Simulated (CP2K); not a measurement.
# Inner-shell spectrum of benzoic acid, part 3 of 3

Where do the core excitations of benzoic acid lie (C K edge), and which settings decide that?

CP2K 2026.2; core excitations of benzoic acid by linear-response TDDFT with core-valence separation.

So far. Step 2 (Geometry): The optimisation converged. Bond lengths (Å): O1–C2 1.377, C2–O3 1.224, C2–C4 1.485, C4–C5 1.405, C4–C9 1.404, C5–C6 1.395, C6–C7 1.399, C7–C8 1.399, C8–C9 1.394, O–H 0.979, C–H 1.088 to 1.090. Step 4 (GW2X correction, C K edge): Against PBEh(45%) in aug-cc-pVDZ, the leading lines move by +6.58 eV (C2, to 289.91), +5.56 eV (C4, to 286.92), +5.79 eV (C5, to 286.78), +5.84 eV (C6, to 287.27) and +5.75 eV (C7, to 286.79).

## (6) Another basis, C K edge

Level of this step: core excitations by linear-response TDDFT with core-valence separation, all-electron GAPW, PBEh(45%) (CP2K).

Changed: basis from aug-cc-pVDZ to pc-2.

The input, run.inp:

```
&GLOBAL
  PROJECT mol
  RUN_TYPE ENERGY
  PRINT_LEVEL LOW
  PREFERRED_DIAG_LIBRARY SCALAPACK
&END GLOBAL
&FORCE_EVAL
  &DFT
    BASIS_SET_FILE_NAME EMSL_BASIS_SETS
    POTENTIAL_FILE_NAME POTENTIAL
    AUTO_BASIS RI_XAS MEDIUM
    CHARGE 0
    &MGRID
      CUTOFF 300
      REL_CUTOFF 50
      NGRIDS 5
    &END MGRID
    &QS
      METHOD GAPW
    &END QS
    &POISSON
      PERIODIC NONE
      PSOLVER WAVELET
    &END POISSON
    &SCF
      SCF_GUESS ATOMIC
      EPS_SCF 1.0E-07
      MAX_SCF 60
    &END SCF
    &XC
      &XC_FUNCTIONAL
        &HYB_GGA_XC_PBEH
          _BETA 0.45
        &END HYB_GGA_XC_PBEH
      &END XC_FUNCTIONAL
      &HF
        FRACTION 0.45
        &MEMORY
          MAX_MEMORY 6000
        &END MEMORY
      &END HF
    &END XC
    &XAS_TDP
      &DONOR_STATES
        DEFINE_EXCITED BY_INDEX
        ATOM_LIST 2 4 5 6 7
        STATE_TYPES 1s 1s 1s 1s 1s
        N_SEARCH 9
        LOCALIZE
      &END DONOR_STATES
      TAMM_DANCOFF T
      N_EXCITED 30
      GRID C 150 200
      &KERNEL
        RI_REGION 3
        &XC_FUNCTIONAL
          &HYB_GGA_XC_PBEH
            _BETA 0.45
          &END HYB_GGA_XC_PBEH
        &END XC_FUNCTIONAL
        &EXACT_EXCHANGE
          FRACTION 0.45
        &END EXACT_EXCHANGE
      &END KERNEL
    &END XAS_TDP
    &LOCALIZE
    &END LOCALIZE
  &END DFT
  &SUBSYS
    &CELL
      ABC 15 15 15
      PERIODIC NONE
    &END CELL
    &TOPOLOGY
      &CENTER_COORDINATES
      &END CENTER_COORDINATES
    &END TOPOLOGY
    &COORD
      O     2.754931   -0.884272    0.010375
      C     2.073641    0.311412   -0.029649
      O     2.662117    1.384088   -0.076896
      C     0.599395    0.131764   -0.007162
      C     0.009992   -1.142663    0.029529
      C    -1.379431   -1.265290    0.041569
      C    -2.184947   -0.121768    0.020452
      C    -1.599749    1.149057   -0.012654
      C    -0.211625    1.277396   -0.026379
      H     3.700313   -0.629905   -0.013634
      H     0.642890   -2.027336    0.046095
      H    -1.835527   -2.254718    0.069632
      H    -3.270472   -0.221842    0.029269
      H    -2.228660    2.038837   -0.026477
      H     0.267132    2.255241   -0.054069
    &END COORD
    &KIND O
      BASIS_SET pc-2
      POTENTIAL ALL
    &END KIND
    &KIND C
      BASIS_SET pc-2
      POTENTIAL ALL
    &END KIND
    &KIND H
      BASIS_SET pc-2
      POTENTIAL ALL
    &END KIND
  &END SUBSYS
&END FORCE_EVAL
```

Started as:

```console
$ OMP_NUM_THREADS=2 cp2k.psmp -i run.inp -o run.out
```

Numbers of over 12 decimals in the logs are rounded to 6 here.

What it wrote:

```text
 [... SCF ...]
 Total energy:                                              -420.528591
 [...]
  # Start of calculations for donor state of type 1s for atom   5 of kind C
    The following localized MO(s) have been associated with the donor state(s)
    based on the overlap with the components of a minimal STO basis:
                                             Spin   MO index     overlap(sum)
                                                1          6          0.99863
[...]
Mulliken population analysis retricted to the associated MO(s) yields:
                                                  Spin  MO index     charge
                                                     1         4      1.000
    Calculations done:
    First singlet XAS excitation energy (eV):                281.058704
  !===========================================================================!
  !     End of TDDFPT driven X-rays absorption spectroscopy calculations      !
  !===========================================================================!
 ENERGY| Total FORCE_EVAL ( QS ) energy [hartree]           -420.528591
```

It took 3.8 min on 2 threads of Intel Xeon 6975P-C (Granite Rapids), shared host; peak memory 7 GiB; 7 min of CPU time.

Against PBEh(45%) in aug-cc-pVDZ, the leading lines move by -0.26 eV (C2, to 283.07), -0.30 eV (C4, to 281.06), -0.25 eV (C5, to 280.74), -0.28 eV (C6, to 281.15) and -0.29 eV (C7, to 280.75); the strength of C2's goes from 0.0679 to 0.0714.

```tsv
atom	energy (eV)	states	strength, one atom
C2 (bonded to C and 2 O)	283.07	1	0.0714
	287.84	1	0.0157
	288.23	1	0.0053
	290.10	1	0.0067
C4 (bonded to 3 C)	281.06	1	0.0358
	284.65	1	0.0219
	285.47	1	0.0056
	286.88	1	0.0017
C5 (bonded to 2 C and H)	280.74	1	0.0543
	282.81	1	0.0025
	284.83	1	0.0138
	286.29	1	0.0045
C6 (bonded to 2 C and H)	281.15	1	0.0533
	284.39	1	0.0167
	285.78	1	0.0053
	286.08	1	0.0015
C7 (bonded to 2 C and H)	280.75	1	0.0535
	284.50	1	0.0172
	285.72	1	0.0089
	286.22	1	0.0021
```

## (7) Full TDDFT, C K edge

Changed: the Tamm–Dancoff approximation dropped. The orbitals of the earlier run with this functional and basis are copied in, so most of the SCF is skipped.

The input, run.inp:

```
&GLOBAL
  PROJECT mol
  RUN_TYPE ENERGY
  PRINT_LEVEL LOW
  PREFERRED_DIAG_LIBRARY SCALAPACK
&END GLOBAL
&FORCE_EVAL
  &DFT
    BASIS_SET_FILE_NAME EMSL_BASIS_SETS
    POTENTIAL_FILE_NAME POTENTIAL
    AUTO_BASIS RI_XAS MEDIUM
    CHARGE 0
    &MGRID
      CUTOFF 300
      REL_CUTOFF 50
      NGRIDS 5
    &END MGRID
    &QS
      METHOD GAPW
    &END QS
    &POISSON
      PERIODIC NONE
      PSOLVER WAVELET
    &END POISSON
    &SCF
      SCF_GUESS RESTART
      EPS_SCF 1.0E-07
      MAX_SCF 60
    &END SCF
    &XC
      &XC_FUNCTIONAL
        &HYB_GGA_XC_PBEH
          _BETA 0.45
        &END HYB_GGA_XC_PBEH
      &END XC_FUNCTIONAL
      &HF
        FRACTION 0.45
        &MEMORY
          MAX_MEMORY 6000
        &END MEMORY
      &END HF
    &END XC
    &XAS_TDP
      &DONOR_STATES
        DEFINE_EXCITED BY_INDEX
        ATOM_LIST 2 4 5 6 7
        STATE_TYPES 1s 1s 1s 1s 1s
        N_SEARCH 9
        LOCALIZE
      &END DONOR_STATES
      TAMM_DANCOFF F
      N_EXCITED 30
      GRID C 150 200
      &KERNEL
        RI_REGION 3
        &XC_FUNCTIONAL
          &HYB_GGA_XC_PBEH
            _BETA 0.45
          &END HYB_GGA_XC_PBEH
        &END XC_FUNCTIONAL
        &EXACT_EXCHANGE
          FRACTION 0.45
        &END EXACT_EXCHANGE
      &END KERNEL
    &END XAS_TDP
    &LOCALIZE
    &END LOCALIZE
  &END DFT
  &SUBSYS
    &CELL
      ABC 15 15 15
      PERIODIC NONE
    &END CELL
    &TOPOLOGY
      &CENTER_COORDINATES
      &END CENTER_COORDINATES
    &END TOPOLOGY
    &COORD
      O     2.754931   -0.884272    0.010375
      C     2.073641    0.311412   -0.029649
      O     2.662117    1.384088   -0.076896
      C     0.599395    0.131764   -0.007162
      C     0.009992   -1.142663    0.029529
      C    -1.379431   -1.265290    0.041569
      C    -2.184947   -0.121768    0.020452
      C    -1.599749    1.149057   -0.012654
      C    -0.211625    1.277396   -0.026379
      H     3.700313   -0.629905   -0.013634
      H     0.642890   -2.027336    0.046095
      H    -1.835527   -2.254718    0.069632
      H    -3.270472   -0.221842    0.029269
      H    -2.228660    2.038837   -0.026477
      H     0.267132    2.255241   -0.054069
    &END COORD
    &KIND O
      BASIS_SET aug-cc-pVDZ
      POTENTIAL ALL
    &END KIND
    &KIND C
      BASIS_SET aug-cc-pVDZ
      POTENTIAL ALL
    &END KIND
    &KIND H
      BASIS_SET aug-cc-pVDZ
      POTENTIAL ALL
    &END KIND
  &END SUBSYS
&END FORCE_EVAL
```

What it wrote:

```text
 [... SCF ...]
 Total energy:                                              -420.429970
 [...]
  # Start of calculations for donor state of type 1s for atom   5 of kind C
    The following localized MO(s) have been associated with the donor state(s)
    based on the overlap with the components of a minimal STO basis:
                                             Spin   MO index     overlap(sum)
                                                1          6          0.97201
[...]
Mulliken population analysis retricted to the associated MO(s) yields:
                                                  Spin  MO index     charge
                                                     1         4      0.973
    Calculations done:
    First singlet XAS excitation energy (eV):                281.363545
  !===========================================================================!
  !     End of TDDFPT driven X-rays absorption spectroscopy calculations      !
  !===========================================================================!
 ENERGY| Total FORCE_EVAL ( QS ) energy [hartree]           -420.429970
```

Wall time 64 s (2 threads); peak memory 3.9 GiB.

Against PBEh(45%) in aug-cc-pVDZ, the leading lines stay where they were.

## (8) The C K edge level by level

```tsv
level	exact exchange (%)	C2 (eV)	C4 (eV)	C5 (eV)	C6 (eV)	C7 (eV)
PBE0	25	278.02	275.41	275.29	275.63	275.32
PBEh(45%)	45	283.33	281.36	280.99	281.43	281.04
PBEh(45%) + GW2X	45	289.91	286.92	286.78	287.27	286.79
```

Leading lines.

## (9) Outcome

```yaml
c_1s_ionisation_energy_pbeh_45_gw2x: C2 296.57, C4 292.32, C5 292.39, C6 292.32 and C7 292.38 eV
c_k_edge_leading_lines_pbeh_45_gw2x: C2 289.91 eV, C4 286.92 eV, C5 286.78 eV, C6 287.27 eV and C7 286.79 eV
```

In words: At the C K edge the leading line of C2 moves from 278.0 eV (PBE0) to 283.3 eV (PBEh(45%)); with GW2X it lies at 289.9 eV (PBEh(45%)). At PBEh(45%) + GW2X the leading lines run from C5 (bonded to 2 C and H) to C2 (bonded to C and 2 O) over 3.13 eV. Lines are vertical, at one geometry, with no vibrational structure. GW2X ionisation energies and lines can be off by 1 to 2 eV either way, and a good line position may hide errors that cancel. Atoms with the same bonds but other surroundings in this conformer are left out. These values hold no scalar relativity, about 0.1 eV for C 1s. Rydberg lines, and the discretised continuum above threshold, depend on the basis and the box.

[Banner, clock and machine lines of the logs are left out without a mark of their own.]

[Logs are printed without paths, hosts, clocks, repeated set-up lines and the standing remarks that a program may print on its own settings, such as how far it seeks lower states.]

[Hosts, paths, dates, database ids (printed as entryN), source tags and the programs' standing remarks are cut or masked in the printed files.]
